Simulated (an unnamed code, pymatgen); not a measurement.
## Powder pattern of Ca₃Fe

Space group P6_3/mmc (no. 194), a = 7.0478 Å, c = 5.3179 Å.

```
site  atom       x       y    z
  2c    Fe     2/3     1/3  3/4
  6h    Ca  0.6441  0.8220  3/4
```

The structure is made up (other elements in a known structure type) and was relaxed with DFT (PBEsol) in that symmetry; it need not be stable.

Predict the lines for X-rays of λ = 1 Å, 0° to 45° (lines of intensity 1 or more), with isotropic B of 1.05 Å² (Fe) and 1.66 Å² (Ca).

| 2θ (°) | d (Å) | I | hkl |
| --- | --- | --- | --- |
| 9.398 | 6.1036 | 5.8 | 100 |
| 16.314 | 3.5239 | 1.6 | 110 |
| 18.860 | 3.0518 | 25.4 | 200 |
| 21.677 | 2.6590 | 23.2 | 002 |
| 21.777 | 2.6469 | 100.0 | 201 |
| 23.672 | 2.4377 | 1.2 | 102 |
| 27.331 | 2.1164 | 3.3 | 211 |
| 28.885 | 2.0048 | 13.5 | 202 |
| 30.512 | 1.9002 | 1.6 | 301 |
| 32.972 | 1.7619 | 16.0 | 220 |
| 38.076 | 1.5328 | 14.6 | 203 |
| 38.256 | 1.5259 | 2.2 | 400 |
| 39.806 | 1.4688 | 15.4 | 222 |
| 39.863 | 1.4667 | 11.3 | 401 |
| 44.183 | 1.3295 | 1.8 | 004 |
| 44.395 | 1.3235 | 2.3 | 402 |

The strongest lines are 201 at 21.78°, 200 at 18.86° and 002 at 21.68°. These are simulated lines (pymatgen; kinematic powder X-ray diffraction, neutral independent atoms without anomalous dispersion, Lorentz-polarisation factor of an unpolarised beam without monochromator).

Intensity goes as |F|² × multiplicity × Lorentz-polarisation factor, with F = Σ f exp(−B s²) × Σ exp 2πi(hx + ky + lz) over the elements, s = sin θ/λ (f in electrons):

| hkl | s (Å⁻¹) | Fe: f·T × phase sum | Ca: f·T × phase sum | abs F | m | LP | I |
| --- | --- | --- | --- | --- | --- | --- | --- |
| 201 | 0.189 | 19.70 × (1.73) | 13.76 × (5.09) | 104.2 | 12 | 53.1 | 100.0 |
| 100 | 0.082 | 24.15 × (-1.00) | 17.77 × (0.51) | 15.0 | 6 | 295.0 | 5.8 |
| 211 | 0.236 | 17.73 × (-1.73) | 12.10 × (1.13) | 17.0 | 24 | 33.0 | 3.3 |

For 201, |F| is 85 % of what all atoms in phase would give; for 100 it is 10 %.

Run times and hardware (Ca3Fe), all on 4 threads of Arm Neoverse V2, shared host:

| program | run | level | atoms | k-mesh | cutoff | wall time |
| --- | --- | --- | --- | --- | --- | --- |
| pymatgen | X-ray powder pattern | – | – | – | – | 1.4 s |
| unnamed code | cell relaxation | PBEsol, spin-polarised | 8 | 5×5×5 | 420 eV | 53 s |

[Logs are printed without paths, hosts, clocks, repeated set-up lines and the standing remarks that a program may print on its own settings, such as how far it seeks lower states.]

[A formula made up here can match a known compound.]
